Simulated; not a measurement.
# The 2H-VSSe monolayer between two gates

Aim: charge, voltage and capacitance of the 2H-VSSe monolayer in a field-effect set-up.

Method: plane-wave DFT, PBE-D3(BJ), built-in PAW.

## Step 1: Starting point

The cell holds 3 atoms: 1 Se, 1 V and 1 S. Its edges and angles: a = 3.250 Å, b = 3.250 Å, c = 37.766 Å, α = 90.0°, β = 90.0°, γ = 120.0°. Vacuum lies along c.

## Step 2: Relaxing the slab

The starting cell is a guess, so the in-plane lattice and the atoms are relaxed first, with the slab cut off from its images along the normal.

The input, input.yaml:

```yaml
crystal:
  lattice:
    - [3.25, 0.0, 0.0]
    - [-1.625, 2.8145825623, 0.0]
    - [0.0, 0.0, 37.7660927913]
  atoms:
    - { symbol: Se, position: [0.3333333333, 0.6666666667, 0.4554349875] }
    - { symbol: V, position: [0.0, 0.0, 0.5029758306], spin: 1.0 }
    - { symbol: S, position: [0.3333333333, 0.6666666667, 0.5445650125] }
  periodic: [true, true, false]
magnetization:
  spin_polarized: true
kpoints:
  mp_grid: { grid: [12, 12, 1] }
hamiltonian:
  xc: pbe
  dispersion: d3bj
scf:
  occupations: { method: fermi_dirac, width: 0.05 }
  convergence: { dr2_threshold: 1.0e-09 }
relax:
  f_tol: 0.004
  max_steps: 90
  cell: {}
output:
  write_potential: true
  write_density: true
  volumetric_format: npy
```

The run is started by

```console
dft run input.yaml --threads 4 --pin off --max-ram 12288MiB --backend cpu --events-out ev --progress --plain --runs-dir out
```

Numbers of over 12 decimals in the logs are rounded to 6 here.

Output:

```text
Warning: relax.cell: scf.convergence.dr2_threshold = 1e-9 eV is looser than the 1.6792382221e-10 eV advised for a relaxation that steers and ends on the stress (1e-10 eV for each atom of the cell: 3, times the square of relax.cell.stress_2d_tol = 0.05 N/m over 13.4 Å (the atoms' height at the walk's start and 5 Å past either face), 3.741e-2 GPa, over a crystal's default 0.05). What an SCF threshold leaves in a stress goes as its square root, and in the free energy as the threshold itself, and one threshold admits the most on a small cell: [figures from the program's tests cut] Set scf.convergence.dr2_threshold to 1.6792382221e-10 eV or tighter. [rest of the remark cut]
Engine: dft, aarch64-unknown-linux-gnu
Pseudopotentials: kind: paw
Pseudopotential: Se, paw, valence charge 16, recommended cutoff 420 eV (normal), Se.paw
Pseudopotential: V, paw, valence charge 13, recommended cutoff 420 eV (normal), V.paw
Pseudopotential: S, paw, valence charge 6, recommended cutoff 420 eV (normal), S.paw
Functional definition: PBE
  parameter kappa = 0.804
  parameter beta = 0.066725
  exchange = pbe_x(kappa = kappa, mu = beta*pi^2/3)
  correlation = pbe_c(beta = beta)
Crystal: 3 atoms, lattice volume = 345.461 Å³
Basis set: ecut = 420 eV, 6895 PW (Γ), exchange–correlation on 48×48×512 points (8 copies of the dense FFT grid, shifted against one another)
Bands: 22, of which v1, the nominal top of the filled ones, is band 18 counted from 1 (17 counted from 0)
Symmetry: 6 space group operations
Space group: P3m1 (ITA 156), of the structure as read, at distance tolerance 7.0e-5 Å
Magnetic group: BNS 156.49 (UNI 1279), of the structure as read, at distance tolerance 7.0e-5 Å
k-points: 19 of 144 (time reversal used)
Non-local potential: Se, projectors of the file, l = 0: 2, l = 1: 2, l = 2: 3, l = 3: 1
Non-local potential: V, projectors of the file, l = 0: 3, l = 1: 2, l = 2: 3, l = 3: 1
Non-local potential: S, projectors of the file, l = 0: 2, l = 1: 2, l = 2: 2
PAW form: soft (Blöchl's): semilocal exchange-correlation on the pseudo side does not see the compensation charge
PAW one-centre angular grid: Se, 590 points (default); XC on 64 Gauss nodes
PAW one-centre angular grid: V, 590 points (default); XC on 64 Gauss nodes
PAW one-centre angular grid: S, 110 points (default); XC on 64 Gauss nodes
Initial density: superposition of atomic densities (neutral atoms: chi_scale 0, normalization atom)
Starting moments: Σ|m| = 1 μB on 1 of 3 sites
Initial wavefunctions: pseudopotential atomic-orbital guess
Functional: x = pbe(κ = 0.804, μ = 0.219515), c = pbe(β = 0.066725)
SCF iter   1: F=—  HF=-9287.344346 eV  |F-HF|=—  |Δ(HF+E_count)|=         —  Δρ=1.24e-2 (↑1.24e-2 ↓1.01e-2)  dr2=2.47e0  dr2_m=2.83e-2  M=0.848 μB ∫|m|=1.030 μB  β_m=0.30  ethr=3.10e-3  ⟨swp⟩=14.6  Hψ=6321  notcnv=0
Mixer restart at iter 1: flushing history
preconditioner: auto → LDOS  [metal: Δε(μ)=0.119 eV  Ē_g=7.209 eV  σ=0.050 eV  W_gap=0.42  n_scr=22 (ndim 8)  ℏωp=8.2 eV  f_vac=0.801  D(μ)=1.33/eV (n_scr^D=10)]
spin=Collinear: LDOS preconditioning applied to the charge; magnetization (m = ρ↑ − ρ↓) channel mixes plain (no charge-response kernel on spin).
SCF iter   2: F=—  HF=-9286.660205 eV  |F-HF|=—  |Δ(HF+E_count)|=   6.84e-1  Δρ=6.21e-3 (↑6.21e-3 ↓6.05e-3)  dr2=5.09e-1  dr2_m=1.13e-2  M=0.881 μB ∫|m|=1.080 μB  β_m=0.40  ethr=3.10e-3  ⟨swp⟩=2.9  Hψ=1654  notcnv=0
SCF iter   3: F=—  HF=-9286.535169 eV  |F-HF|=—  |Δ(HF+E_count)|=   1.25e-1  Δρ=2.74e-3 (↑2.05e-3 ↓2.74e-3)  dr2=4.00e-2  dr2_m=4.14e-3  M=0.922 μB ∫|m|=1.135 μB  β_m=0.57  ethr=1.46e-3  ⟨swp⟩=3.4  Hψ=1890  notcnv=0
SCF iter   4: F=—  HF=-9286.575290 eV  |F-HF|=—  |Δ(HF+E_count)|=         —  Δρ=1.97e-3 (↑1.01e-3 ↓1.97e-3)  dr2=1.23e-2  dr2_m=5.57e-3  M=0.976 μB ∫|m|=1.253 μB  β_m=0.57  ethr=1.14e-4  ⟨swp⟩=3.6  Hψ=2045  notcnv=0
SCF iter   5: F=—  HF=-9286.581236 eV  |F-HF|=—  |Δ(HF+E_count)|=   5.95e-3  Δρ=1.07e-3 (↑7.92e-4 ↓1.07e-3)  dr2=1.40e-3  dr2_m=2.59e-3  M=0.987 μB ∫|m|=1.301 μB  β_m=0.78  ethr=3.52e-5  ⟨swp⟩=2.6  Hψ=1385  notcnv=0
SCF iter   6: F=—  HF=-9286.583378 eV  |F-HF|=—  |Δ(HF+E_count)|=         —  Δρ=7.32e-4 (↑7.32e-4 ↓3.73e-4)  dr2=1.07e-2  dr2_m=7.08e-4  M=0.991 μB ∫|m|=1.340 μB  β_m=0.78  ethr=3.99e-6  ⟨swp⟩=3.4  Hψ=1878  notcnv=0
SCF iter   7: F=—  HF=-9286.582861 eV  |F-HF|=—  |Δ(HF+E_count)|=   5.17e-4  Δρ=2.23e-4 (↑2.23e-4 ↓2.11e-4)  dr2=3.95e-3  dr2_m=3.94e-5  M=0.994 μB ∫|m|=1.371 μB  β_m=0.63  ethr=3.99e-6  ⟨swp⟩=3.2  Hψ=1632  notcnv=0
SCF iter   8: F=—  HF=-9286.582695 eV  |F-HF|=—  |Δ(HF+E_count)|=   1.66e-4  Δρ=6.57e-5 (↑4.91e-5 ↓6.57e-5)  dr2=1.61e-4  dr2_m=3.47e-6  M=0.993 μB ∫|m|=1.366 μB  β_m=0.78  ethr=3.99e-6  ⟨swp⟩=2.4  Hψ=1184  notcnv=0
SCF iter   9: F=—  HF=-9286.582704 eV  |F-HF|=—  |Δ(HF+E_count)|=   9.91e-6  Δρ=2.41e-5 (↑1.64e-5 ↓2.41e-5)  dr2=3.47e-5  dr2_m=2.41e-7  M=0.993 μB ∫|m|=1.366 μB  β_m=0.74  ethr=4.61e-7  ⟨swp⟩=2.1  Hψ=1184  notcnv=0
SCF iter  10: F=—  HF=-9286.582705 eV  |F-HF|=—  |Δ(HF+E_count)|=   2.70e-7  Δρ=7.01e-6 (↑3.94e-6 ↓7.01e-6)  dr2=3.43e-7  dr2_m=7.94e-8  M=0.993 μB ∫|m|=1.366 μB  β_m=0.73  ethr=9.91e-8  ⟨swp⟩=2.2  Hψ=1164  notcnv=0
SCF iter  11: F=—  HF=-9286.582705 eV  |F-HF|=—  |Δ(HF+E_count)|=   3.68e-9  Δρ=3.49e-6 (↑3.49e-6 ↓2.12e-6)  dr2=1.17e-7  dr2_m=1.40e-8  M=0.993 μB ∫|m|=1.367 μB  β_m=0.63  ethr=9.79e-10  ⟨swp⟩=3.6  Hψ=1797  notcnv=0
SCF iter  12: F=—  HF=-9286.582705 eV  |F-HF|=—  |Δ(HF+E_count)|=   6.03e-9  Δρ=9.27e-7 (↑9.27e-7 ↓7.77e-7)  dr2=7.67e-9  dr2_m=1.38e-9  M=0.993 μB ∫|m|=1.367 μB  β_m=0.77  ethr=3.33e-10  ⟨swp⟩=2.8  Hψ=1364  notcnv=0
SCF iter  13: F=—  HF=-9286.582705 eV  |F-HF|=—  |Δ(HF+E_count)|=   1.59e-8  Δρ=5.38e-7 (↑5.38e-7 ↓4.45e-7)  dr2=1.33e-8  dr2_m=7.66e-11  M=0.993 μB ∫|m|=1.367 μB  β_m=0.77  ethr=2.19e-11  ⟨swp⟩=3.3  Hψ=1884  notcnv=0
SCF iter  14: F=—  HF=-9286.582705 eV  |F-HF|=—  |Δ(HF+E_count)|=   2.29e-9  Δρ=1.39e-7 (↑1.39e-7 ↓1.21e-7)  dr2=4.44e-10  dr2_m=3.52e-11  M=0.993 μB ∫|m|=1.367 μB  β_m=0.81  ethr=2.19e-11  ⟨swp⟩=2.8  Hψ=1312  notcnv=0
SCF iter  15: F=-9286.582705 eV  HF=-9286.582705 eV  |F-HF|=3.51e-10  |Δ(HF+E_count)|=   1.35e-9  Δρ=9.46e-8 (↑9.46e-8 ↓5.01e-8)  dr2=9.55e-11  dr2_m=2.97e-12  M=0.993 μB ∫|m|=1.367 μB  ethr=1.27e-12  ⟨swp⟩=7.7  Hψ=5420  notcnv=0
SCF 1 converged in 15 iterations: F = -9286.582705 eV  dr2 = 9.55e-11
  greatest PAW one-centre occupation: 1.000 electrons in one spin orbital (limit 2), on the Se atom at site 0 (counted from 0), in its partial waves of l = 2
[...]
SCF iter  11: F=—  HF=-9286.872347 eV  |F-HF|=—  |Δ(HF+E_count)|=   1.34e-8  Δρ=1.47e-7 (↑1.47e-7 ↓1.22e-7)  dr2=1.46e-9  dr2_m=1.58e-11  M=0.938 μB ∫|m|=1.161 μB  β_m=0.88  ethr=8.60e-12  ⟨swp⟩=2.7  Hψ=1294  notcnv=0
SCF iter  12: F=—  HF=-9286.872347 eV  |F-HF|=—  |Δ(HF+E_count)|=   2.19e-9  Δρ=2.83e-8 (↑2.77e-8 ↓2.83e-8)  dr2=2.65e-11  dr2_m=1.68e-13  M=0.938 μB ∫|m|=1.161 μB  β_m=0.78  ethr=4.16e-12  ⟨swp⟩=2.6  Hψ=1131  notcnv=0
SCF iter  13: F=-9286.872347 eV  HF=-9286.872347 eV  |F-HF|=2.73e-11  |Δ(HF+E_count)|=  5.28e-11  Δρ=1.26e-8 (↑1.26e-8 ↓1.05e-8)  dr2=8.13e-12  dr2_m=2.30e-14  M=0.938 μB ∫|m|=1.161 μB  ethr=1.00e-12  ⟨swp⟩=7.2  Hψ=4884  notcnv=0
SCF 3 converged in 13 iterations: F = -9286.872347 eV  dr2 = 8.13e-12
relax step   3: F+E_penalty+E_count = -9286.87234698 eV  Δ(F+E_penalty+E_count) = -4.154e-2 eV  max|allowed force component| = 1.891e-1 eV/Å  Δτ_max = 0.0609 Å  P = -0.627 N/m  Ω = 341.232 Å³  energy of the carried Pulay correction = +9.382e-5 eV  fix = [c, alpha, beta]  reactions: c -0.000 N/m  (13 SCF iters, accepted)
[...]
relax step   4: F+E_penalty+E_count = -9286.87477809 eV  Δ(F+E_penalty+E_count) = -2.431e-3 eV  max|allowed force component| = 4.048e-2 eV/Å  Δτ_max = 0.0065 Å  P = -0.098 N/m  Ω = 339.181 Å³  energy of the carried Pulay correction = +1.397e-4 eV  fix = [c, alpha, beta]  reactions: c -0.000 N/m  (10 SCF iters, accepted)
[...]
relax step   5: F+E_penalty+E_count = -9286.87487347 eV  Δ(F+E_penalty+E_count) = -9.538e-5 eV  max|allowed force component| = 2.787e-3 eV/Å  Δτ_max = 0.0022 Å  P = +0.003 N/m  Ω = 338.869 Å³  energy of the carried Pulay correction = +1.467e-4 eV  fix = [c, alpha, beta]  reactions: c +0.000 N/m  (10 SCF iters, accepted)
Initial wavefunctions: pseudopotential atomic-orbital guess (no wavefunctions were taken with the density)
iter 1 solved again at ethr=2.38e-8 eV; its pass at ethr=3.10e-3 eV (dr2=8.33e-6 eV) is discarded
SCF iter   1: F=—  HF=-9286.874709 eV  |F-HF|=—  |Δ(HF+E_count)|=         —  Δρ=4.73e-6 (↑4.44e-6 ↓4.73e-6)  dr2=1.54e-7  dr2_m=1.71e-9  M=0.914 μB ∫|m|=1.118 μB  β_m=0.65  ethr=2.38e-8  ⟨swp⟩=7.4  Hψ=10697  notcnv=0
preconditioner: auto → LDOS  [metal: Δε(μ)=0.081 eV  Ē_g=7.216 eV  σ=0.050 eV  W_gap=0.34  n_scr=18 (ndim 8)  ℏωp=8.3 eV  f_vac=0.813  D(μ)=0.99/eV (n_scr^D=8)]
spin=Collinear: LDOS preconditioning applied to the charge; magnetization (m = ρ↑ − ρ↓) channel mixes plain (no charge-response kernel on spin).
SCF iter   2: F=—  HF=-9286.874707 eV  |F-HF|=—  |Δ(HF+E_count)|=   2.08e-6  Δρ=2.11e-6 (↑2.11e-6 ↓2.06e-6)  dr2=1.85e-7  dr2_m=3.88e-10  M=0.914 μB ∫|m|=1.118 μB  β_m=0.48  ethr=4.40e-10  ⟨swp⟩=3.1  Hψ=1740  notcnv=0
SCF iter   3: F=—  HF=-9286.874707 eV  |F-HF|=—  |Δ(HF+E_count)|=   7.95e-9  Δρ=1.60e-6 (↑1.60e-6 ↓1.38e-6)  dr2=4.07e-8  dr2_m=3.56e-10  M=0.914 μB ∫|m|=1.118 μB  β_m=0.45  ethr=4.40e-10  ⟨swp⟩=2.6  Hψ=1132  notcnv=0
SCF iter   4: F=—  HF=-9286.874707 eV  |F-HF|=—  |Δ(HF+E_count)|=   1.35e-8  Δρ=6.15e-7 (↑6.15e-7 ↓5.81e-7)  dr2=2.16e-9  dr2_m=3.44e-11  M=0.914 μB ∫|m|=1.118 μB  β_m=0.52  ethr=1.16e-10  ⟨swp⟩=2.2  Hψ=1135  notcnv=0
SCF iter   5: F=—  HF=-9286.874707 eV  |F-HF|=—  |Δ(HF+E_count)|=   2.27e-8  Δρ=2.51e-7 (↑2.51e-7 ↓2.10e-7)  dr2=3.54e-10  dr2_m=8.03e-12  M=0.914 μB ∫|m|=1.118 μB  β_m=0.59  ethr=6.16e-12  ⟨swp⟩=3.4  Hψ=1830  notcnv=0
SCF iter   6: F=-9286.874707 eV  HF=-9286.874707 eV  |F-HF|=2.46e-9  |Δ(HF+E_count)|=   1.13e-8  Δρ=9.75e-8 (↑9.75e-8 ↓7.38e-8)  dr2=1.35e-10  dr2_m=1.87e-12  M=0.914 μB ∫|m|=1.118 μB  ethr=1.01e-12  ⟨swp⟩=9.5  Hψ=5945  notcnv=0
SCF 6 converged in 6 iterations: F = -9286.874707 eV  dr2 = 1.35e-10
relax step   6: F+E_penalty+E_count = -9286.87470664 eV  Δ(F+E_penalty+E_count) = +1.668e-4 eV  max|allowed force component| = 2.756e-3 eV/Å  Δτ_max = 0.0000 Å  P = +0.005 N/m  Ω = 338.869 Å³  fix = [c, alpha, beta]  reactions: c +0.000 N/m  stress off target by 5.29e-3 N/m on what of the cell is left free  SCF on the basis re-selected at this cell (its energy is not comparable with the rows above)  (6 SCF iters)
basis re-selected at this cell: Δ(F+E_penalty+E_count) = +1.668e-4 eV, ΔP = +0.002 N/m vs the last step (what re-selecting the basis moved, of the pressure what is left beyond the Pulay correction that the steps carried, after the strain that the cell walked since its last selection, with what the two solves' SCF thresholds leave and, on support functions, any second-order correction that the steps lacked; it is no m [...]
WARN: The output density's exchange-correlation potential varies sharply where the density is thin. Do not read a vacuum level from v_tot or v_xc, or from such a field of the output density. On a cell that repeats whose density bears no net charge and no dipole along the vacuum's axis use v_es (v_loc + v_h of the components); under efield.dipole_correction with no amplitude use v_es + v_field, which holds any externa [...]
SCF converged after 6 iterations
Magnetization: 0.9143 μB (17.9572 up, 17.0428 down)
Absolute magnetization: 1.1143 μB (∫|ρ↑−ρ↓|, with the PAW one-centre terms)
Spin contamination: 0.0203 ħ² per cell (⟨S²⟩ above its minimum at these occupations)
Per-site moments (μB) at R_I (Å): [(-0.047794, 1.028682), (0.749005, 0.965552), (-0.00134752, 0.965552)]
Free energy (F): -9286.874707 eV
Harris-Foulkes:  -9286.874707 eV  (|F-HF|=2.46e-9)
Internal energy: -9286.866520 eV  (E = F + TS)
E sigma→0 (E₀):  -9286.870613 eV
Entropy (-TS):   -0.008187 eV (-2.729 meV/atom)
Fermi energy:    -5.568375 eV
--- Per-component energies (eV) ---
  E_band       = -1111.171407
  E_kinetic    = 562.761643
  E_local      = -102380.587482  (includes V_loc(G=0)·N_el)
  E_nonlocal   = -613.131191
  E_hartree    = 50827.551530
  E_xc         = -332.436729
  E_vxc        = -351.848780  (∫ρ·V_xc dr)
  E_paw        = -3624.168405  (= ΣΔE_a)
  E_vpaw       = 16.532668  (= ΣTr[D̂ρ^β])
  E_aug_tail   = -0.000334  (compensation charges beyond the density's cutoff)
  E_ewald      = 46274.080066
  E_disp       = -0.935617  (pairwise vdW)
  E_smearing   = -0.008187  (= −TS)
  E_closure    = 0.000000  (closes the sum)
  Σ components = -9286.874707   (vs F -9286.874707, Δ=0.00e0)
--- Forces (eV/Å), atoms counted from 1 ---
  atom   1  Se     0.00000000    -0.00000000     0.00021039
  atom   2  V     -0.00000000     0.00000000    -0.00275652
  atom   3  S      0.00000000    -0.00000000     0.00254577
  max |Σ_I F_I| component: 3.56e-7 eV/Å
--- 2D stress c σ (N/m, compression-positive) ---
        0.005290      -0.000000       0.000000
       -0.000000       0.005290       0.000000
        0.000000       0.000000       0.000000
  P = ½ c Tr σ = 0.0053 N/m
--- Band table (eV; the first three rows and the last of 38) ---
  k-point 0 ↑: bands = [... 14 lower, -7.3581, -6.3940, -6.3940, -5.5109, -2.9875, -2.9875, -2.6879, -2.6879]
  k-point 1 ↑: bands = [... 14 lower, -7.3934, -6.4971, -6.4552, -5.5473, -3.2087, -3.1278, -2.9992, -2.7496]
  k-point 2 ↑: bands = [... 14 lower, -7.6049, -6.7016, -6.6623, -5.7214, -3.8455, -3.4335, -3.3157, -2.6282]
  k-point 18 ↓: bands = [... 14 lower, -8.8080, -8.6978, -6.9879, -4.8621, -3.7635, -3.0366, -2.7596, -1.8107]
  the weakly bound empty levels are not read free of the cell's end (no_gap_told)
--- Relaxed structure (5 steps of the walk, 5 accepted, 1 SCFs on fresh bases) ---
  F+E_penalty+E_count = -9286.87470664 eV   max|allowed force component| = 2.756e-3 eV/Å   (the final SCF, on the basis selected at the relaxed cell)
  cell:  # Å, volume = 338.8690 Å³
    - [3.218841, 0.0, 0]
    - [-1.609421, 2.787598, 0]
    - [0, 0, 37.7660927913]
  atoms:
    - { symbol: Se, position: [0.333333, 0.666667, 0.459076] }
    - { symbol: V, position: [2.2743378621876364e-19, -3.700743415524895e-17, 0.503108] }
    - { symbol: S, position: [0.333333, 0.666667, 0.540792] }
```

Elapsed: 61 s, on 4 threads of Arm Neoverse V1, shared host; peak memory 0.8 GiB.

Step by step:

```tsv
step	energy less that of the first step (eV)	largest force component (eV/Å)	volume (Å³)
1	0.0000	1.9252	345.46
2	-0.2481	0.9526	346.63
3	-0.2896	0.1891	341.23
4	-0.2921	0.0405	339.18
5	-0.2922	0.0028	338.87
6*	-0.2920	0.0028	338.87
```

Relaxation steps marked * repeat the geometry before them on a plane-wave basis chosen anew for their cell, so energy and pressure can jump there.

Forces are held to the 6 operations that the run works with; a distortion that breaks them can't arise in this run.

```tsv
cell as run	before	after	change
a (Å)	3.250	3.219	-1.0 %
b (Å)	3.250	3.219	-1.0 %
```

The atoms that moved most (Å, along periodic axes as changes of fractional coordinates times the final cell, across vacuum about the mean position):

```tsv
atom	dx	dy	dz	length
S3	0.000	0.000	-0.143	0.143
Se1	0.000	0.000	0.138	0.138
```

Final coordinates:

```xyz
3
Lattice="3.2188 0.0000 0.0000 -1.6094 2.7876 0.0000 0.0000 0.0000 37.7661" Properties=species:S:1:pos:R:3
Se    0.0000    1.8584   17.3375
V     0.0000    0.0000   19.0004
S     0.0000    1.8584   20.4236
```

Numbers from this step:

- energy at zero smearing: -9286.8706 eV
- total moment: 0.9143 μB
- site moments: -0.04779, 0.7490, -0.001348 μB

Site moment by atom:

```tsv
atom	site moment (μB)
Se1	-0.048
V2	0.749
S3	-0.001
```

The lattice constant a goes from 3.250 to 3.219 Å.

(Continued in part 2 of 4.)

[Logs are printed without paths, hosts, clocks, repeated set-up lines and the standing remarks that a program may print on its own settings, such as how far it seeks lower states.]

[Hosts, paths, dates, database ids (printed as entryN), source tags and the programs' standing remarks are cut or masked in the printed files.]

[Maps of the electrostatic potential energy from the program leave out the sawtooth potential of an applied field or a dipole correction, so their vacuum need not be flat; planar profiles and work functions include it.]
